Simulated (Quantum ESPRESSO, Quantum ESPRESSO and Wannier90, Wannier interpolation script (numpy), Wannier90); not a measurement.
**1T MnS2 monolayer: anisotropy of the anomalous Hall effect**

Aim: see how the Hall vector of 1T MnS2 monolayer follows the direction of the moments.

Calculated with Quantum ESPRESSO and Wannier90; PBE with U = 4 eV on Mn, plane waves, spinors with spin–orbit coupling; Wannier interpolation.

This is a report of a sequence of runs, with most program output left out.

## (1) Starting point

The cell holds 3 atoms: 1 Mn and 2 S. Cell: a = 3.348 Å, b = 3.348 Å, c = 15.820 Å, α = 90.0°, β = 90.0°, γ = 120.0°. own sheet built from covalent radii, 13 A of vacuum; start for a relaxation. Vacuum lies along c.

 

## (2) Coarse relaxation

The built sheet is only a guess, so atoms and in-plane cell are relaxed first, cheaply: no spin–orbit coupling and a coarse mesh. The height of the cell is held.

relax.in

```
&control
  calculation = 'vc-relax', prefix = 'w', outdir = './tmp', pseudo_dir = './pseudo', forc_conv_thr = 2e-03, etot_conv_thr = 1e-5, nstep = 45
/
&system
  ibrav = 0, nat = 3, ntyp = 2
  ecutwfc = 86
  occupations = 'smearing', smearing = 'fd', degauss = 0.003675
  nspin = 2
  starting_magnetization(1) = 0.400
/
&electrons
  conv_thr = 1e-09, mixing_beta = 0.4, electron_maxstep = 100
/
&ions
/
&cell
  cell_dofree = '2Dxy', press_conv_thr = 2.0
/
CELL_PARAMETERS angstrom
 3.3476800000 0.0000000000 0.0000000000
 -1.6738400000 2.8991760000 0.0000000000
 0.0000000000 0.0000000000 15.8200000000
ATOMIC_SPECIES
 Mn 1.0 Mn.upf
 S 1.0 S.upf
ATOMIC_POSITIONS crystal
 Mn 0.0000000000 0.0000000000 0.5000000000
 S 0.3333333300 0.6666666700 0.5889949700
 S 0.6666666700 0.3333333300 0.4110050300
K_POINTS automatic
 6 6 1 0 0 0
HUBBARD ortho-atomic
 U Mn-3d 4.0
```

Launch:

```
OMP_NUM_THREADS=1 mpirun -n 4 pw.x -nk 4 -in relax.in > relax.out
```

Elapsed: 5.1 min, on 4 MPI ranks of Arm Neoverse V1, shared host.

Over 10 geometries the lattice constant goes from 3.348 to 3.474 Å and the thickness between the outer atoms from 2.82 to 2.65 Å; the total force ends at 0.0016 eV/Å.

## (3) Relaxation

A finer mesh and a tighter force limit carry the relaxation on; a new start also renews the basis for the changed cell.

relax.in

```
&control
  calculation = 'vc-relax', prefix = 'w', outdir = './tmp', pseudo_dir = './pseudo', forc_conv_thr = 4e-04, etot_conv_thr = 1e-5, nstep = 45
/
&system
  ibrav = 0, nat = 3, ntyp = 2
  ecutwfc = 86
  occupations = 'smearing', smearing = 'fd', degauss = 0.003675
  nspin = 2
  starting_magnetization(1) = 0.400
/
&electrons
  conv_thr = 1e-09, mixing_beta = 0.4, electron_maxstep = 100
/
&ions
/
&cell
  cell_dofree = '2Dxy', press_conv_thr = 0.5
/
CELL_PARAMETERS angstrom
 3.4740076585 0.0000000000 0.0000000000
 -1.7370038293 3.0085788852 0.0000000000
 0.0000000000 0.0000000000 15.8200000000
ATOMIC_SPECIES
 Mn 1.0 Mn.upf
 S 1.0 S.upf
ATOMIC_POSITIONS crystal
 Mn -0.0000000000 -0.0000000000 0.5000000000
 S 0.3333333333 0.6666666667 0.5838088898
 S 0.6666666667 0.3333333333 0.4161911102
K_POINTS automatic
 7 7 1 0 0 0
HUBBARD ortho-atomic
 U Mn-3d 4.0
```

Wall time 4.7 min (4 MPI ranks).

Over 10 geometries the lattice constant goes from 3.474 to 3.498 Å and the thickness between the outer atoms from 2.65 to 2.64 Å; the total force ends at 0.0022 eV/Å.

## (4) Self-consistent run, Quantum ESPRESSO

Without spin–orbit coupling the anomalous Hall conductivity of a collinear magnet vanishes, so the run uses two-component states. It also sets the energy scale for the windows of the Wannier step. With the coupling on, the direction of the moments lowers the symmetry and decides which components may be finite.

Starting order: parallel moments, majority spin along (0.00, 0.00, 1.00).

scf.in

```
&control
  calculation = 'scf', prefix = 'w', outdir = './tmp', pseudo_dir = './pseudo'
/
&system
  ibrav = 0, nat = 3, ntyp = 2
  ecutwfc = 66
  occupations = 'smearing', smearing = 'mv', degauss = 0.009996
  nbnd = 39
  noncolin = .true., lspinorb = .true.
  starting_magnetization(1) = 0.400, angle1(1) = 0.0000, angle2(1) = 0.0000
/
&electrons
  conv_thr = 1e-09, mixing_beta = 0.4, mixing_mode = 'plain', electron_maxstep = 100
/
CELL_PARAMETERS angstrom
 3.49775480 0.00000000 0.00000000
 -1.74887740 3.02914451 0.00000000
 0.00000000 0.00000000 15.82000000
ATOMIC_SPECIES
 Mn 1.0 Mn.upf
 S 1.0 S.upf
ATOMIC_POSITIONS crystal
 Mn 0.00000000 0.00000000 0.50000000
 S 0.33333333 0.66666667 0.58333986
 S 0.66666667 0.33333333 0.41666014
K_POINTS automatic
 7 7 1 0 0 0
HUBBARD ortho-atomic
 U Mn-3d 4.0
```

Launch:

```
OMP_NUM_THREADS=1 mpirun -n 4 pw.x -nk 4 -in scf.in > scf.out
```

It took 56 s on 4 MPI ranks.

Read from the output:

- Fermi energy: -1.258 eV
- magnetization: 0, 0, 3 μB
- absolute magnetization: 4.93 μB

The run ends ferromagnetic, in the typed pattern.

## (5) Non-self-consistent run

This interface needs every point of a uniform mesh, without symmetry, and many empty states for the outer window.

nscf.in

```
&control
  calculation = 'nscf', prefix = 'w', outdir = './tmp', pseudo_dir = './pseudo', verbosity = 'low'
/
&system
  ibrav = 0, nat = 3, ntyp = 2
  ecutwfc = 66
  occupations = 'smearing', smearing = 'mv', degauss = 0.009996
  nbnd = 102
  noncolin = .true., lspinorb = .true.
  starting_magnetization(1) = 0.400, angle1(1) = 0.0000, angle2(1) = 0.0000
  nosym = .true., noinv = .true.
/
&electrons
  conv_thr = 1e-09, mixing_beta = 0.4, mixing_mode = 'plain', electron_maxstep = 100, diago_full_acc = .true.
/
CELL_PARAMETERS angstrom
 3.49775480 0.00000000 0.00000000
 -1.74887740 3.02914451 0.00000000
 0.00000000 0.00000000 15.82000000
ATOMIC_SPECIES
 Mn 1.0 Mn.upf
 S 1.0 S.upf
ATOMIC_POSITIONS crystal
 Mn 0.00000000 0.00000000 0.50000000
 S 0.33333333 0.66666667 0.58333986
 S 0.66666667 0.33333333 0.41666014
K_POINTS crystal
25
 0.0000000000 0.0000000000 0.0000000000 0.04000000
 0.0000000000 0.2000000000 0.0000000000 0.04000000
 0.0000000000 0.4000000000 0.0000000000 0.04000000
 ... (the rest of the uniform mesh)
HUBBARD ortho-atomic
 U Mn-3d 4.0
```

Launch:

```
OMP_NUM_THREADS=1 mpirun -n 4 pw.x -nk 4 -in nscf.in > nscf.out
```

Elapsed: 7.5 min, on 4 MPI ranks; 30 min of CPU time.

## (6) Overlaps, projections and spin matrices

Overlaps between neighbouring points give spreads and the position operator; the spin matrices serve the spin current.

pw2wan.in

```
&inputpp
  outdir = './tmp', prefix = 'w', seedname = 'w'
  write_mmn = .true., write_amn = .true., write_spn = .true., spn_formatted = .true.
/
```

Launch:

```
OMP_NUM_THREADS=1 mpirun -n 4 pw2wannier90.x -in pw2wan.in > pw2wannier90.out
```

Elapsed: 47 s, on 4 MPI ranks.

## (7) Wannier90

Wannier90 first disentangles the subspace, then fixes the gauge.

w.win

```
num_wann = 28
num_bands = 94
exclude_bands = 1-8
dis_win_max = 19.69
dis_froz_max = 1.86
dis_num_iter = 200
dis_conv_tol = 1e-7
dis_mix_ratio = 0.8
num_iter = 200
conv_tol = 1e-6
conv_window = 4
num_print_cycles = 50
guiding_centres = true
spinors = true
spn_formatted = true
write_u_matrices = true
begin projections
f=0.000000,0.000000,0.500000:s;d
f=0.333333,0.666667,0.583340:s;p
f=0.666667,0.333333,0.416660:s;p
end projections
begin unit_cell_cart
ang
 3.49775480 0.00000000 0.00000000
 -1.74887740 3.02914451 0.00000000
 0.00000000 0.00000000 15.82000000
end unit_cell_cart
begin atoms_frac
Mn 0.00000000 0.00000000 0.50000000
S 0.33333333 0.66666667 0.58333986
S 0.66666667 0.33333333 0.41666014
end atoms_frac
mp_grid = 5 5 1
begin kpoints
 0.0000000000 0.0000000000 0.0000000000
 0.0000000000 0.2000000000 0.0000000000
 0.0000000000 0.4000000000 0.0000000000
 ... (the rest of the uniform mesh)
end kpoints
```

Launch:

```
OMP_NUM_THREADS=1 mpirun -n 4 wannier90.x w > wannier90.out
```

Numbers from this step:

```
gauge-invariant spread : 25.92 Å²
diagonal spread        : 0.009930 Å²
off-diagonal spread    : 4.526 Å²
total spread           : 30.46 Å²
```

Interpolated by postw90 (geninterp) along a path through the zone, the model misses the run's bands near the Fermi energy by 11 meV r.m.s. (44 meV at most).

## (8) Berry-phase sums

The Berry curvature peaks sharply where spin–orbit coupling splits states near the Fermi energy, so the sum is repeated on finer meshes, and a temperature smooths the occupation step.

A script takes Wannier90's subspace and gauge as they are, with no iterations of its own, and reads the exact spin matrices. Pairs of states closer than 0.02 eV are damped in the spin and orbital sums (the key broadening serves the optics alone). Meshes are rounded to multiples of the Wannier mesh, and the results are averaged over the point group, which imposes its zeros and equalities. The cell holds 15.8 Å along the normal, vacuum included. Logs give S/cm of that cell; tables and results give the sheet's conductance, and components with a current or field along the normal have no meaning. The axis is that of the majority spin, which the programs print as a positive magnetization.

berry.in

```
seed = w
model = wannier90
reduce_mesh = true
fermi_energy = -1.22311
temperature = 300
threads = 4
moments = 0.000 0.000 3.686  0.000 -0.000 -0.353  0.000 -0.000 -0.353
meshes = 55 55 1  115 115 1  175 175 1
outer_window = -15.38 19.69
frozen_window = -15.38 1.86
broadening = 0.05
plane = -0.5 -0.5 -0.0  1 0 0  0 1 0
plane_points = 61
filled_bands = 19
```

Launch:

```
python berry.py berry.in
```

The job ended after 7.5 s (4 threads; peak memory 0.19 GiB).

The coarse mesh showed a gap, so the Fermi energy was left as typed; on the dense mesh the bands cross it and the electron count is off, so these sums are not taken as properties.

Read from the output:

| Item | Value |
| --- | --- |
| least singular value of the projections | 0.3888 |
| miss along the path near the Fermi energy, r.m.s. | 0.0108 eV |
| miss along the path near the Fermi energy, largest | 0.0443 eV |

## (9) Self-consistent run, Quantum ESPRESSO

The moments are set along another axis, and the chain is run anew.

Starting order: parallel moments, majority spin along (1.00, 0.00, 0.00).

Changes to scf.in since step 4:

```diff
@@ -9,3 +9,3 @@
   noncolin = .true., lspinorb = .true.
-  starting_magnetization(1) = 0.400, angle1(1) = 0.0000, angle2(1) = 0.0000
+  starting_magnetization(1) = 0.400, angle1(1) = 90.0000, angle2(1) = 0.0000
 /
```

Launch:

```
OMP_NUM_THREADS=1 mpirun -n 4 pw.x -nk 4 -in scf.in > scf.out
```

Run time: 1.7 min. Hardware: 4 MPI ranks.

Numbers from this step:

```yaml
fermi_energy: -1.258 eV
magnetization: 3, 0, 0 μB
absolute_magnetization: 4.93 μB
```

The run ends ferromagnetic, in the typed pattern.

## (10) Subspace and localisation

Wannier90 is run for this member, with up to 200 localisation steps.

w.win is that of step 7.

Launch:

```
OMP_NUM_THREADS=1 mpirun -n 4 wannier90.x w > wannier90.out
```

Read from the output:

| Quantity | Value |
| --- | --- |
| gauge-invariant spread | 25.92 Å² |
| diagonal spread | 0.008513 Å² |
| off-diagonal spread | 4.533 Å² |
| total spread | 30.46 Å² |

Interpolated by postw90 (geninterp) along a path through the zone, the model misses the run's bands near the Fermi energy by 11 meV r.m.s. (45 meV at most).

## (11) Interpolation on dense meshes

The same sums are made on Wannier90's model.

berry.in

```
seed = w
model = wannier90
reduce_mesh = true
fermi_energy = -1.24012
temperature = 300
threads = 4
moments = 3.686 -0.000 -0.000  -0.353 -0.000 -0.000  -0.353 -0.000 -0.000
meshes = 55 55 1  115 115 1  175 175 1
outer_window = -15.38 19.69
frozen_window = -15.38 1.86
broadening = 0.05
plane = -0.5 -0.5 -0.0  1 0 0  0 1 0
plane_points = 61
filled_bands = 19
```

Launch:

```
python berry.py berry.in
```

Run time: 11 s. Hardware: 4 threads; peak memory 0.19 GiB.

The coarse mesh showed a gap, so the Fermi energy was left as typed; on the dense mesh the bands cross it and the electron count is off, so these sums are not taken as properties.

Read from the output:

* least singular value of the projections: 0.3888
* miss along the path near the Fermi energy, r.m.s.: 0.0107 eV
* miss along the path near the Fermi energy, largest: 0.0448 eV

## (12) Results

```
comparison : none obtained
```

Fewer than two runs gave values that stand (spin along (0.00, 0.00, 1.00): the electron count at the typed Fermi energy is off and spin along (1.00, 0.00, 0.00): the electron count at the typed Fermi energy is off), so the series gives no comparison.

[Logs and program files are shortened in this print: banners, set-up blocks, solver, clock and traceback lines can be left out without a mark of their own.]

[Logs are printed without paths, hosts, clocks, repeated set-up lines and the standing remarks that a program may print on its own settings, such as how far it seeks lower states.]

[Hosts, paths, dates, database ids (printed as entryN), source tags and the programs' standing remarks are cut or masked in the printed files.]

[Where a cell is said to come from a database of computed structures, the database is the Materials Project.]

[Lattice constants of own cells that a recipe calls measured were typed without a cited source.]

[This study's Quantum ESPRESSO runs used version 7.5.]
